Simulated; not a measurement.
# The 1T-NiTe2 bilayer (AA) under a gate, part 3 of 4

Wanted: Fermi level and gate voltage of the 1T-NiTe2 bilayer (AA) as it is charged.

Plane-wave DFT, PBE-D3(BJ), built-in PAW (the session's first sound run).

So far. Step 8 (Gated layer, added electrons -1×10¹³ per cm²): Against the uncharged case this takes -0.66 V.

**9. Gated layer, added electrons -3×10¹³ per cm²**

input.yaml

```yaml
crystal:
  lattice:
    - [3.7949016228, 0.0, 0.0]
    - [-1.8974508114, 3.2864812102, 0.0]
    - [0.0, 0.0, 46.2098038971]
  atoms:
    - { symbol: Te, position: [0.6666666667, 0.3333333333, 0.4144142235] }
    - { symbol: Ni, position: [0.0, 0.0, 0.4439017766] }
    - { symbol: Te, position: [0.3333333333, 0.6666666667, 0.4722791804] }
    - { symbol: Te, position: [0.6666666667, 0.3333333333, 0.5277208196] }
    - { symbol: Ni, position: [0.0, 0.0, 0.5560982234] }
    - { symbol: Te, position: [0.3333333333, 0.6666666667, 0.5855857765] }
  periodic: [true, true, false]
  symmetry: { detect: true }
total_charge: 0.037416
kpoints:
  mp_grid: { grid: [42, 42, 1] }
  band_path:
    path: [[0, 0, 0], [0.5, 0, 0], [0.33333333, 0.33333333, 0], [0, 0, 0]]
    npoints: 16
hamiltonian:
  xc: pbe
  dispersion: d3bj
scf:
  occupations: { method: fermi_dirac, width: 0.02585 }
  convergence: { dr2_threshold: 1.0e-10 }
output:
  forces: true
  eigenvalues: true
  write_potential: true
  write_density: true
  volumetric_format: npy
external_charges:
  - { charge: 0, barrier: 10, axis: 3, height: 30.56, sigma: 0.25 }
  - { charge: -0.037416, axis: 3, height: 32.06, sigma: 0.5 }
```

The run is started by

```console
$ dft run input.yaml --threads 4 --pin off --max-ram 16384MiB --backend cpu --events-out ev --progress --plain --runs-dir out
```

Numbers of over 12 decimals in the logs are rounded to 6 here.

What it wrote:

```text
[...]
Crystal: 6 atoms, lattice volume = 576.323 Å³
Basis set: ecut = 420 eV, 11243 PW (Γ), exchange–correlation on 54×54×640 points (8 copies of the dense FFT grid, shifted against one another)
Bands: 60, of which v1, the nominal top of the filled ones, is band 50 counted from 1 (49 counted from 0)
Symmetry: 6 space group operations
k-points: 169 of 1764 (time reversal used)
[...]
--- Band table (eV; the first three rows and the last of 169) ---
  k-point 0: bands = [... 46 lower, -5.4826, -5.0903, -5.0903, -4.2825, -4.1486, -4.1486, -3.7936, -3.7936, ... 6 higher]
  k-point 1: bands = [... 46 lower, -5.5011, -5.1385, -5.1037, -4.2621, -4.1900, -4.1521, -3.8288, -3.7902, ... 6 higher]
  k-point 2: bands = [... 46 lower, -5.5544, -5.2786, -5.1437, -4.3407, -4.1848, -4.1628, -3.9235, -3.7807, ... 6 higher]
  k-point 168: bands = [... 46 lower, -7.2783, -7.2778, -7.0545, -7.0440, -5.5970, -5.5890, -4.1984, -4.1898, ... 6 higher]
[key lines of the parts left out:]
SCF converged after 18 iterations
Free energy (F): -39602.538855 eV
Fermi energy:    -5.483862 eV
```

Wall time 8 min (4 threads of Arm Neoverse V1, shared host); peak memory 3.6 GiB; 32 min of CPU time.

Against the uncharged case this takes -1.99 V.

**10. Gated layer, added electrons -6×10¹³ per cm²**

Edit input.yaml of step 9 so:

```diff
@@ -14,3 +14,3 @@
   symmetry: { detect: true }
-total_charge: 0.037416
+total_charge: 0.074831
 kpoints:
@@ -29,2 +29,3 @@
   eigenvalues: true
+  dos: { projected: true, e_range: [-3, 3], de: 0.01 }
   write_potential: true
@@ -32,4 +33,5 @@
   volumetric_format: npy
+  elf: true
 external_charges:
   - { charge: 0, barrier: 10, axis: 3, height: 30.56, sigma: 0.25 }
-  - { charge: -0.037416, axis: 3, height: 32.06, sigma: 0.5 }
+  - { charge: -0.074831, axis: 3, height: 32.06, sigma: 0.5 }
```

What it wrote:

```text
[...]
Crystal: 6 atoms, lattice volume = 576.323 Å³
Basis set: ecut = 420 eV, 11243 PW (Γ), exchange–correlation on 54×54×640 points (8 copies of the dense FFT grid, shifted against one another)
Bands: 60, of which v1, the nominal top of the filled ones, is band 50 counted from 1 (49 counted from 0)
Symmetry: 6 space group operations
k-points: 169 of 1764 (time reversal used)
[...]
--- Band table (eV; the first three rows and the last of 169) ---
  k-point 0: bands = [... 46 lower, -6.4900, -6.0957, -6.0957, -5.2703, -5.1530, -5.1530, -4.7991, -4.7991, ... 6 higher]
  k-point 1: bands = [... 46 lower, -6.5085, -6.1436, -6.1090, -5.2515, -5.1936, -5.1565, -4.8343, -4.7957, ... 6 higher]
  k-point 2: bands = [... 46 lower, -6.5618, -6.2827, -6.1490, -5.3425, -5.1779, -5.1672, -4.9282, -4.7862, ... 6 higher]
  k-point 168: bands = [... 46 lower, -8.2866, -8.2857, -8.0639, -8.0416, -6.5997, -6.5828, -5.1979, -5.1811, ... 6 higher]
[key lines of the parts left out:]
SCF converged after 15 iterations
Free energy (F): -39602.268813 eV
Fermi energy:    -6.489995 eV
```

Elapsed: 6.4 min, on 4 threads; peak memory 3.6 GiB; 25 min of CPU time.

The density of states has structure finer than the step of the table below, so its rows give means over 0.2 eV, whole bins alone (the curve runs from -3 to 1.99 eV). Peaks (eV: height): -2.79: 13.8, -2.47: 13.7, -2.10: 44.8, -1.80: 17.9, -1.60: 14.0, 1.15: 8.86, 1.51: 10.7.

The density of states by energy, zero at the Fermi level; means over each step:

```tsv
energy (eV)	density of states (states/eV a cell)
-2.8	7.87
-2.6	7.87
-2.4	8.93
-2.2	12.1
-2.0	15.2
-1.8	10.7
-1.6	7.99
-1.4	5.22
-1.2	4.60
-1.0	5.28
-0.8	3.17
-0.6	2.58
-0.4	1.88
-0.2	2.74
0.0	4.24
0.2	4.62
0.4	3.73
0.6	2.15
0.8	5.35
1.0	4.33
1.2	5.07
1.4	5.00
1.6	5.04
1.8	3.02
```

Against the uncharged case this takes -4.01 V.

**11. Gated layer, added electrons -10×10¹³ per cm²**

Edit input.yaml of step 10 so:

```diff
@@ -14,3 +14,3 @@
   symmetry: { detect: true }
-total_charge: 0.074831
+total_charge: 0.124719
 kpoints:
@@ -36,2 +36,2 @@
   - { charge: 0, barrier: 10, axis: 3, height: 30.56, sigma: 0.25 }
-  - { charge: -0.074831, axis: 3, height: 32.06, sigma: 0.5 }
+  - { charge: -0.124719, axis: 3, height: 32.06, sigma: 0.5 }
```

What it wrote:

```text
[...]
Crystal: 6 atoms, lattice volume = 576.323 Å³
Basis set: ecut = 420 eV, 11243 PW (Γ), exchange–correlation on 54×54×640 points (8 copies of the dense FFT grid, shifted against one another)
Bands: 60, of which v1, the nominal top of the filled ones, is band 50 counted from 1 (49 counted from 0)
Symmetry: 6 space group operations
k-points: 169 of 1764 (time reversal used)
[...]
--- Band table (eV; the first three rows and the last of 169) ---
  k-point 0: bands = [... 46 lower, -7.8548, -7.4575, -7.4575, -6.6106, -6.5135, -6.5135, -6.1605, -6.1605, ... 6 higher]
  k-point 1: bands = [... 46 lower, -7.8733, -7.5051, -7.4708, -6.5945, -6.5523, -6.5170, -6.1955, -6.1571, ... 6 higher]
  k-point 2: bands = [... 46 lower, -7.9266, -7.6429, -7.5109, -6.7003, -6.5275, -6.5246, -6.2884, -6.1474, ... 6 higher]
  k-point 168: bands = [... 46 lower, -9.6513, -9.6507, -9.4305, -9.3913, -7.9579, -7.9289, -6.5517, -6.5239, ... 6 higher]
[key lines of the parts left out:]
SCF converged after 19 iterations
Free energy (F): -39601.799101 eV
Fermi energy:    -7.852947 eV
```

Elapsed: 8.1 min, on 4 threads; peak memory 3.6 GiB.

Against the uncharged case this takes -6.74 V.

**12. The series together**

This step: plane-wave DFT, PBE-D3(BJ), built-in PAW; charging by gates.

The potential behind each gate is read from every run and counted from the uncharged case.

Voltage on the gate against the layer's Fermi level, from the uncharged case. The gate voltage by added electrons:

```tsv
added electrons (10¹³ per cm²)	gate voltage (V)
-10.00	-6.74
-6.00	-4.01
-3.00	-1.99
-1.00	-0.658
0.00	0
1.00	0.654
3.00	1.95
6.00	3.85
10.00	6.29
```

Charge step over voltage step between neighbouring densities. The total capacitance by added electrons:

```tsv
added electrons (10¹³ per cm²)	total capacitance (µF/cm²)
-8.00	2.34
-4.50	2.38
-2.00	2.41
-0.50	2.43
0.50	2.45
2.00	2.48
4.50	2.53
8.00	2.63
```

Work function of the face away from the gate. Work function of the far face against added electrons:

```tsv
added electrons (1e13 /cm²)	work function of the far face (eV)
-10.00	4.51
-6.00	4.52
-3.00	4.53
-1.00	4.53
0.00	4.53
1.00	4.54
3.00	4.54
6.00	4.55
10.00	4.56
```

By hand: 10¹³ electrons per cm² are 0.001 e/Å², which by Gauss's law end a field of 0.181 V/Å. At 10×10¹³ holes per cm² the field towards a gate is 1.810 V/Å, which over the 5 Å from the outer atoms would drop 9.05 V; the run needs 6.74 V.

**13. Varying the input**

This step: plane-wave DFT, PBE-D3(BJ), built-in PAW, but for the change named below.

A run with a changed input: it repeats the earlier run at 1 × 10¹³ added electrons per cm² with magnetization to spin_polarized: true, scf.lower_state_search to standard, scf.occupations.width from 0.02585 removed and scf.occupations.method from fermi_dirac to tetrahedron.

input.yaml

```yaml
crystal:
  lattice:
    - [3.7949016228, 0.0, 0.0]
    - [-1.8974508114, 3.2864812102, 0.0]
    - [0.0, 0.0, 46.2098038971]
  atoms:
    - { symbol: Te, position: [0.6666666667, 0.3333333333, 0.4144142235], spin: 2.0 }
    - { symbol: Ni, position: [0.0, 0.0, 0.4439017766], spin: 2.0 }
    - { symbol: Te, position: [0.3333333333, 0.6666666667, 0.4722791804], spin: 3.0 }
    - { symbol: Te, position: [0.6666666667, 0.3333333333, 0.5277208196], spin: 3.0 }
    - { symbol: Ni, position: [0.0, 0.0, 0.5560982234], spin: 2.0 }
    - { symbol: Te, position: [0.3333333333, 0.6666666667, 0.5855857765], spin: 3.0 }
  periodic: [true, true, false]
  symmetry: { detect: true }
total_charge: -0.012472
kpoints:
  mp_grid: { grid: [42, 42, 1] }
  band_path:
    path: [[0, 0, 0], [0.5, 0, 0], [0.33333333, 0.33333333, 0], [0, 0, 0]]
    npoints: 16
hamiltonian:
  xc: pbe
  dispersion: d3bj
scf:
  occupations: { method: tetrahedron }
  convergence: { dr2_threshold: 1.0e-10 }
  lower_state_search: standard
output:
  forces: true
  eigenvalues: true
  write_potential: true
  write_density: true
  volumetric_format: npy
external_charges:
  - { charge: 0, barrier: 10, axis: 3, height: 30.56, sigma: 0.25 }
  - { charge: 0.012472, axis: 3, height: 32.06, sigma: 0.5 }
magnetization:
  spin_polarized: true
```

What it wrote:

```text
Warning: output.forces, output.stress, relax.cell or npt_langevin: where a Kohn–Sham band that disperses or a degenerate level is filled in part under the method tetrahedron, the forces or the stress that this run publishes need not agree with its energy (scf.occupations.method in the input reference, under Limitations); prefer a smearing scheme for the forces or the stress
[...]
Crystal: 6 atoms, lattice volume = 576.323 Å³
Basis set: ecut = 420 eV, 11243 PW (Γ), exchange–correlation on 54×54×640 points (8 copies of the dense FFT grid, shifted against one another)
Bands: 70, of which v1, the nominal top of the filled ones, is band 50 counted from 1 (49 counted from 0)
Symmetry: 6 space group operations
[...]
k-points: 169 of 1764 (time reversal used)
[...]
Starting moments: Σ|m| = 15 μB on 6 of 6 sites
[...]
SCF iter   1: F=—  HF=-39601.698997 eV  |F-HF|=—  |Δ(HF+E_count)|=         —  Δρ=9.92e-2 (↑6.55e-2 ↓9.92e-2)  dr2=3.04e1  dr2_m=3.10e1  M=1.724 μB ∫|m|=1.815 μB  β_m=0.30  ethr=3.10e-3  ⟨swp⟩=19.4  Hψ=189099  notcnv=0  defer=384
[...]
SCF iter   7: F=—  HF=-39602.648563 eV  |F-HF|=—  |Δ(HF+E_count)|=   5.83e-2  Δρ=1.11e-2 (↑1.08e-2 ↓1.11e-2)  dr2=8.74e-2  dr2_m=6.26e-1  M=0.712 μB ∫|m|=0.817 μB  β_m=0.30  ethr=5.21e-4  ⟨swp⟩=3.4  Hψ=37314  notcnv=0  defer=3218
[...]
spin-set hold released at iteration 7 (site moments contracting): the magnetisation degrees of freedom join the quasi-Newton model from the next iteration; the mixer history was flushed
SCF iter   8: F=—  HF=-39603.004154 eV  |F-HF|=—  |Δ(HF+E_count)|=   3.56e-1  Δρ=1.18e-2 (↑1.18e-2 ↓1.08e-2)  dr2=1.64e1  dr2_m=4.08e-1  M=0.524 μB ∫|m|=0.639 μB  β_m=0.21  ethr=8.74e-5  ⟨swp⟩=6.5  Hψ=64365  notcnv=0  defer=3332  recentre
[...]
SCF iter  37: F=-39602.786476 eV  HF=-39602.786476 eV  |F-HF|=5.09e-11  |Δ(HF+E_count)|=  2.62e-10  Δρ=9.23e-8 (↑9.23e-8 ↓8.17e-8)  dr2=6.34e-11  dr2_m=3.71e-11  M=-0.000 μB ∫|m|=0.000 μB  ethr=1.00e-12  ⟨swp⟩=19.0  Hψ=196529  notcnv=0
SCF 1 converged in 37 iterations: F = -39602.786476 eV  dr2 = 6.34e-11
[...]
Starting moments: Σ|m| = 2 μB on 2 of 6 sites
SCF iter   1: F=—  HF=-39606.561560 eV  |F-HF|=—  |Δ(HF+E_count)|=         —  Δρ=4.19e-2 (↑4.19e-2 ↓4.19e-2)  dr2=3.18e1  dr2_m=2.73e0  M=-0.001 μB ∫|m|=0.319 μB  β_m=0.30  ethr=3.10e-3  ⟨swp⟩=15.9  Hψ=179769  notcnv=0  defer=1917
[...]
SCF iter   8: F=—  HF=-39602.792415 eV  |F-HF|=—  |Δ(HF+E_count)|=   2.19e-2  Δρ=5.29e-3 (↑5.29e-3 ↓3.01e-3)  dr2=7.32e-1  dr2_m=6.32e-2  M=-0.007 μB ∫|m|=0.233 μB  β_m=0.30  ethr=1.93e-5  ⟨swp⟩=5.3  Hψ=44601  notcnv=0  defer=5207
an SCF from antiferromagnetic starting moments (0.00, 1.00, 0.00, 0.00, -1.00, 0.00 Bohr magnetons, atom by atom) was given up at its iteration 8, no further under the state that the run had reached than its residuals left open, since its moments had collapsed: that state stands
WARN: the starting moments were not kept: the SCF closed with an absolute magnetisation of 1.0e-5 μB, where they sum to 15 μB in size (6 sites). That is at most 0.1 of that sum. Measured as dr2_m measures the in/out step, that magnetisation stands 2.9e-11 eV from none, at or under the dr2_threshold of 1.0e-10 eV: it is no larger than a step whose dr2_m would equal this threshold. The system may hold no moment; this S [...]
[...]
this state was not tested for a lower state beside it, because cold or Methfessel-Paxton smearing, or corrected tetrahedra, fill the levels in a way that the test cannot read (fill_not_monotonic; see scf.lower_state_search)
[...]
SCF converged after 37 iterations
Magnetization: -0.0000 μB (50.0062 up, 50.0062 down)
Absolute magnetization: 0.0000 μB (∫|ρ↑−ρ↓|, with the PAW one-centre terms)
[...]
Per-site moments (μB) at R_I (Å): [(-3.5108458273602795e-7, 1.064309), (-2.444289053276671e-6, 1.053287), (6.166451025140352e-7, 1.053287), (2.4972847977747263e-7, 1.053287), (1.5701215154476665e-6, 1.053287), (-8.932894018065886e-7, 1.064309)]
Free energy (F): -39602.786476 eV
[...]
Internal energy: -39602.786476 eV  (E = F + TS)
E sigma→0 (E₀):  -39602.786476 eV
Fermi energy:    -4.158349 eV
[...]
--- Forces (eV/Å), atoms and charges each counted from 1 ---
  atom   1  Te    -0.00000000    -0.00000000    -0.02270596
  atom   2  Ni    -0.00000000    -0.00000000     0.01126975
  atom   3  Te     0.00000000    -0.00000000     0.02505921
  atom   4  Te    -0.00000000    -0.00000000    -0.03242985
  atom   5  Ni     0.00000000     0.00000000    -0.01000611
  atom   6  Te     0.00000000     0.00000000     0.00985266
  external charge   1     0.00000000     0.00000000     0.02008827
  external charge   2     0.00000000     0.00000000    -0.00112730
  max |Σ_I F_I| component, the external charges' with the atoms': 6.66e-7 eV/Å
--- Band table (eV; the first three rows and the last of 338) ---
  k-point 0 ↑: bands = [... 46 lower, -4.1617, -3.7719, -3.7719, -2.9908, -2.8322, -2.8322, -2.4752, -2.4752, ... 16 higher]
  k-point 1 ↑: bands = [... 46 lower, -4.1802, -3.8204, -3.7852, -2.9684, -2.8744, -2.8358, -2.5106, -2.4718, ... 16 higher]
  k-point 2 ↑: bands = [... 46 lower, -4.2334, -3.9619, -3.8252, -3.0286, -2.8846, -2.8466, -2.6062, -2.4623, ... 16 higher]
  k-point 168 ↓: bands = [... 46 lower, -5.9581, -5.9579, -5.7368, -5.7325, -4.2873, -4.2834, -2.8909, -2.8886, ... 16 higher]
```

It took 27 min on 4 threads; peak memory 7.6 GiB.

This step gave:

```
potential beyond the upper barrier and gate, less the barrier, from the Fermi level : 3.790 eV
```

Deep bands are left out, so band numbers here count from the lowest band kept and differ from the log's. The electronic bands at the labelled points (eV, zero at the Fermi level; # counts the bands kept):

```tsv
point	up #14	up #15	up #19	up #20	down #14	down #15	down #19	down #20
Γ	0.00	0.00	1.33	1.33	0.00	0.00	1.33	1.33
halfway	-1.30	-1.19	-0.04	1.03	-1.30	-1.19	-0.04	1.03
M	-2.10	-2.09	0.35	0.83	-2.10	-2.09	0.35	0.83
halfway	-2.13	-1.97	0.19	0.40	-2.13	-1.97	0.19	0.40
K	-2.16	-1.80	-0.13	-0.13	-2.16	-1.80	-0.13	-0.13
halfway	-1.65	-1.38	0.42	0.61	-1.65	-1.38	0.42	0.61
Γ	0.00	0.00	1.33	1.33	0.00	0.00	1.33	1.33
```

```tsv
quantity	this run	earlier run	difference
potential beyond the upper barrier and gate, less the barrier, from the Fermi level (eV)	3.790	3.799	-0.0095
```

Nothing in the table moves by 0.01 in its unit. The run took 45 SCF cycles against 15.

Of the bands kept, 10 cross the Fermi level on this path, both spins counted.

(Continued in part 4 of 4.)

[Logs are printed without paths, hosts, clocks, repeated set-up lines and the standing remarks that a program may print on its own settings, such as how far it seeks lower states.]

[Hosts, paths, dates, database ids (printed as entryN), source tags and the programs' standing remarks are cut or masked in the printed files.]

[Maps of the electrostatic potential energy from the program leave out the sawtooth potential of an applied field or a dipole correction, so their vacuum need not be flat; planar profiles and work functions include it.]

[The density of states shown here was stored with 400 of the rows of the run's finer table, so its peaks can read low, often by over a quarter, or be missed, and its means over a window can be off by a tenth or more.]
